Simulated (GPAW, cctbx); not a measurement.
## CsSi4Pt4: deformation density and structure factors from DFT

Aim: compute the bonding part of the density of CsSi4Pt4, find which reflections carry it, and see how it biases an ordinary refinement.

The start was made by putting kin elements into a known structure type; the compound need not exist, or be stable, in this form. All numbers below are calculated.

**1. Relax the structure**

The density hangs on the geometry, so cell and atoms are relaxed first, with the symmetry held. The cutoff is set higher than for the density because stress converges slowly with plane waves.

Settings: GPAW 26.7.0, PBE, 570 eV, 5×5×5 k-points, Fermi–Dirac width 0.1 eV, BFGS to 0.03 eV/Å.

```text
cell
1.0
     0.000000000    0.000000000    4.751000000
    -4.286000000    4.286000000    2.375500000
    -4.286000000   -4.286000000    2.375500000
Pt Cs Si
4 1 4
Direct
0.833300000 0.851000000 0.482800000
0.167100000 0.149000000 0.517200000
0.316100000 0.517200000 0.851000000
0.684300000 0.482800000 0.149000000
0.291700000 0.000000000 0.000000000
0.610900000 0.278900000 0.493300000
0.383100000 0.721100000 0.506700000
0.104200000 0.506700000 0.278900000
0.889800000 0.493300000 0.721100000
```

```console
$ OMP_NUM_THREADS=1 mpirun -n 4 gpaw python run.py > gpaw.log
```

```text
BFGS:    0      -53.265051        0.796251
BFGS:    1      -53.323301        0.742828
BFGS:    2      -53.484842        0.341035
BFGS:    3      -53.492230        0.307643
...
BFGS:   25      -53.611673        0.094346
BFGS:   26      -53.613361        0.033114
BFGS:   27      -53.613765        0.015235
cell  4.6183 6.5496 6.5496  82.86 69.36 69.36
volume 173.487 A^3, largest force 0.014 eV/A, largest stress 0.13 GPa
```

After 27 steps the volume has changed by -0.6 % and the energy by -0.349 eV; the largest stress left is 0.13 GPa. It took 15 min on 4 cores of Intel(R) Xeon(R) Platinum 8488C (Sapphire Rapids) (shared host), peak memory 1.8 GiB.

Relaxed structure: I4 (no. 79), a = 8.6677 Å, b = 8.6677 Å, c = 4.6183 Å, α = 90.00°, β = 90.00°, γ = 90.00°.

| atom | mult. | x | y | z |
| --- | --- | --- | --- | --- |
| Pt1 | 8 | 0.3337 | 0.1801 | 0.4761 |
| Cs1 | 2 | 0 | 0 | 0.4702 |
| Si1 | 8 | 0.6190 | 0.8908 | 0.9761 |

**2. Density and charge transfer**

X-rays see the whole electron density, so the PAW density is rebuilt with its core regions. Subtracting spherical free atoms from the same code cancels the cores and leaves the deformation density Δρ, the part due to bonding.

Settings: PBE, 450 eV, 6×6×6 k-points, Fermi–Dirac width 0.1 eV; primitive cell of 9 atoms.

```console
$ OMP_NUM_THREADS=1 mpirun -n 4 gpaw python run.py > gpaw.log
```

```text
|iter:   1|       0s |  -56.375070 | +0.50 |       |
|iter:   2|       3s |  -55.666734 | -1.39 | -1.08 |
|iter:   3|       7s |  -53.618556 | -1.08 | -1.13 |
...
|iter:  10|      31s |  -53.566236c| -6.61 | -4.59c|
|iter:  11|      35s |  -53.566236c| -7.36 | -5.12c|
|iter:  12|      37s |  -53.566236c| -7.88c| -5.78c|
```

```text
gpts.py:43: UserWarning: Initial realspace grid (24,35,35) inconsistent with symmetries.
gpts.py:43: UserWarning: Initial realspace grid (24,35,35) inconsistent with symmetries.
gpts.py:43: UserWarning: Initial realspace grid (24,35,35) inconsistent with symmetries.
gpts.py:43: UserWarning: Initial realspace grid (24,35,35) inconsistent with symmetries.
gpts.py:70: UserWarning: Using symmetrized grid: (35,35,35).
gpts.py:70: UserWarning: Using symmetrized grid: (35,35,35).
gpts.py:70: UserWarning: Using symmetrized grid: (35,35,35).
gpts.py:70: UserWarning: Using symmetrized grid: (35,35,35).
grid (70, 70, 70)  electrons 423.000  moved by bonding 2.182 e
deformation density beyond 0.5 A of the nuclei: max 0.121, min -0.334 e/A^3
atom        x       y       z   Voronoi charge  moment
Pt1    0.8098  0.8465  0.4862      0.012       0.00
Pt2    0.1424  0.1535  0.5138      0.012       0.00
Pt3    0.2959  0.5138  0.8465      0.012       0.00
Pt4    0.6562  0.4862  0.1535      0.012       0.00
Cs5    0.4702  0.0000  0.0000      0.172       0.00
Si6    0.5951  0.2718  0.4903     -0.055       0.00
Si7    0.3572  0.7282  0.5097     -0.055       0.00
Si8    0.0854  0.5097  0.2718     -0.055       0.00
Si9    0.8669  0.4903  0.7282     -0.055       0.00
mean inner potential of superposed free atoms 22.652 V
total magnetic moment 0.000 muB
```

Deformation density in a plane through the shortest contact of the Pt atom at the origin, in 0.01 e/Å³ (clipped at ±99); x from -1.6 to 4.0 Å, y from 2.4 down to -2.4 Å:

```text
  1   1  -1  -3  -3  -2   1   2   1   0   0  -3  -4  -4  -5   1
 -6  -5  -3  -2  -2  -1   0  -2  -3  -3  -2  -1   0  -1  -3   0
  .  -7  -2   1   3   4   4   0  -3  -3  -1   2   4   1  -1  -1
  .   1   6   5   3   5   5   3  -1  -3  -2   2   4   1  -1  -3
  3  11  10   0  -9  -8  -1   4   2  -4  -7  -4  -2  -2  -3  -3
  7   8  -2 -26   .  -6 -10   5   7  -3  -6   .  -8  -6  -2  -1
  6   2 -12 -13   .   . -25   5  11   2   .   .  -4  -2   3   3
  3   1  -8 -11   .  -3 -17   2   9   3  -2   .   2   8   9   1
  2   4   0  -4  -8  -8  -6   3   7   5   2   2   7  11   3 -14
  3   5   5   5   3   2   3   4   4   5   6   6   7   2 -16   .
  6   4   2   3   5   5   3  -1  -5  -5  -1   3   4  -2 -14   .
  3  -3  -7  -5   1   5   2  -3  -6 -16  -8  -3   3   1  -6 -12
 -2  -6  -7  -8  -2   5   4   2   1  -7  -1  -3   3   5   3   0
```

Atoms in or within 0.15 Å of the plane: Pt (0.0, 0.0), Si (2.4, 0.0) Å. Dots mark points within about 0.45 Å of a nucleus; large values next to them are atomic features.

Si gains most (-0.06 e) and Cs loses most (+0.17 e), which isn't the order of electronegativity: valence and coordination count too, and Voronoi cells cut space at the midplane whatever the atoms' sizes. Such charges fall far short of formal ones, since overlapping free atoms already put density on their neighbours. Along the shortest contact from the Pt atom at the map's origin, Pt–Si at 2.42 Å, Δρ is +0.11 e/Å³ at the midpoint: a bond charge, the mark of covalency. At the midpoints of other shortest contacts it is +0.03 (Si–Si, 2.80 Å), +0.04 (Pt–Pt, 2.98 Å) and +0.01 (Pt–Cs, 3.29 Å) e/Å³. Point values carry grid noise of about 0.01 e/Å³. The run needed 12 iterations, 52 s.

**3. Structure factors**

The Fourier components of Δρ, added to those of the free atoms, give the static X-ray structure factors; the Mott–Bethe relation turns them into the Fourier components V of the potential that fast electrons feel.

```text
static structure factors of the conventional cell: F in electrons, V (Mott-Bethe) in volts
   h  k  l      d  |F| table  |F| free   |F| DFT   change   |V| free  |V| DFT  change %
   1  1  0  6.1290    82.451    82.308    82.625    0.317     2.144    1.987     -7.3
   0  2  0  4.3339   219.580   219.179   219.229    0.050     2.404    2.392     -0.5
   0  1  1  4.0758    74.144    74.215    74.324    0.110     2.100    2.076     -1.1
   2  2  0  3.0645   269.709   269.611   269.021   -0.590     4.944    5.017      1.5
   1  2  1  2.9691   220.312   219.891   219.422   -0.469     1.317    1.372      4.1
   2  1  1  2.9691   471.828   471.432   471.021   -0.411     6.713    6.761      0.7
   1  3  0  2.7410   426.200   426.113   425.911   -0.202     7.750    7.770      0.3
   3  1  0  2.7410   313.644   313.650   313.593   -0.057     6.246    6.251      0.1
   0  3  1  2.4494    89.809    89.842    89.706   -0.136     1.711    1.722      0.6
   0  0  2  2.3091   680.046   679.886   677.844   -2.042    11.683   11.826      1.2
   0  4  0  2.1669   162.676   162.552   162.328   -0.224     3.114    3.128      0.4
   1  1  2  2.1609    67.100    66.997    66.566   -0.431     1.253    1.279      2.1
   2  3  1  2.1324    74.303    74.219    73.438   -0.781     1.743    1.790      2.7
   3  2  1  2.1324   153.920   154.026   153.469   -0.557     3.629    3.662      0.9
```

The largest X-ray change is -2.04 e on 002, 0.3 % of |F|. For electrons V goes as (Z − F)/g², so a change of F counts against Z − F, which is small at low angle and wherever the atoms' terms cancel: |V| of 110 moves by -7.3 % (2.14 to 1.99 V) against +0.4 % in |F|. The last three rows still change by up to 0.78 e; the table stops while the angles are still low. The tabulated Hartree–Fock atoms differ from the free DFT atoms by up to 0.42 e, so the choice of reference atom matters too.

**4. Which functional?**

The same geometry is run with other functionals, to see whether the bonding signal is larger than the spread between approximations. Free atoms are LDA for LDA and PBE otherwise; meta-GGAs and hybrids keep PBE cores. Any other changed setting is in the row's label.

| run | ΔF 002 (e) | ΔF 220 (e) | ΔF 121 (e) | q(Si) (e) | moved (e) | time |
| --- | --- | --- | --- | --- | --- | --- |
| PBE | -2.042 | -0.590 | -0.469 | -0.055 | 2.182 | 52 s |
| LDA | -2.029 | -0.588 | -0.412 | -0.044 | 2.148 | 49 s |
| r2SCAN | -1.984 | -0.546 | -0.258 | -0.032 | 2.256 | 2.2 min |

At the base's settings ΔF(002) spans -2.042 to -1.984 e, a spread of 3 % of the PBE value; over the three listed reflections the spread is at most 45 %, so the sign holds and the size hangs on the functional. Times are from shared hosts.

**5. What a spherical-atom refinement makes of it**

Routine crystallography fits spherical atoms. To see the bias, intensities are simulated from tabulated atoms plus the DFT change ΔF, so that bonding alone can misfit (11422 reflections of the full sphere, merged to the counts below, to 0.4 Å, 1.5 % proportional noise plus counting noise, assumed isotropic U as listed, Δρ smeared by the mean U) and refined with cctbx over different ranges.

| range | data | R1 | GooF | U Pt1 (true 0.0031) | U Cs1 (true 0.0036) | U Si1 (true 0.0058) | largest shift (Å) | Δρ max, min (e/Å³) |
| --- | --- | --- | --- | --- | --- | --- | --- | --- |
| all data | 2863 | 0.0072 | 0.94 | 0.0031 | 0.0036 | 0.0058 | 0.0007 | 0.77, -0.88 |
| low resolution, d > 0.84 | 318 | 0.0048 | 0.96 | 0.0030 | 0.0036 | 0.0056 | 0.0012 | 0.33, -0.38 |
| high order, d < 0.75 | 2424 | 0.0080 | 0.93 | 0.0031 | 0.0036 | 0.0059 | 0.0006 | 0.65, -0.61 |
| occupancies free, d > 0.7 | 542 | 0.0051 | 0.95 | 0.0030 | 0.0035 | 0.0057 | 0.0030 | 0.33, -0.47 |

With all data GooF is 0.94, so at this noise the bonding hardly shows; the top residual peak, near noise level, lies 0.91 Å from Pt and 2.32 Å from Si. No U is off by more than 3 s.u. at low resolution. With Pt1 held at 1 and the scale free, the other occupancies refine to Cs1 1.000(0.002) and Si1 1.000(0.004), within three s.u. of full.

**6. Answer**

Bonding moves 2.18 e in the primitive cell of CsSi4Pt4 and changes the structure factors of the conventional cell in the table above by at most 2.04 e (002, 0.3 %), and among reflections above 2 % of the strongest by up to 1.1 % (231). The shortest bond, Pt–Si, has Δρ = +0.11 e/Å³ at its midpoint, a covalent bond charge. At the base's settings ΔF(002) spans -2.042 to -1.984 e, a spread of 3 % of the PBE value; over the three listed reflections the spread is at most 45 %, so the sign holds and the size hangs on the functional. With all data GooF is 0.94, so at this noise the bonding hardly shows. Limits: static density, frozen cores, no spin–orbit coupling.

[Outputs are excerpts: Python notices, other lines and further rows are left out; steps that failed or that the build refused (PBEsol, TPSS) are not shown.]

[Logs are printed without paths, hosts, clocks, repeated set-up lines and the standing remarks that a program may print on its own settings, such as how far it seeks lower states.]
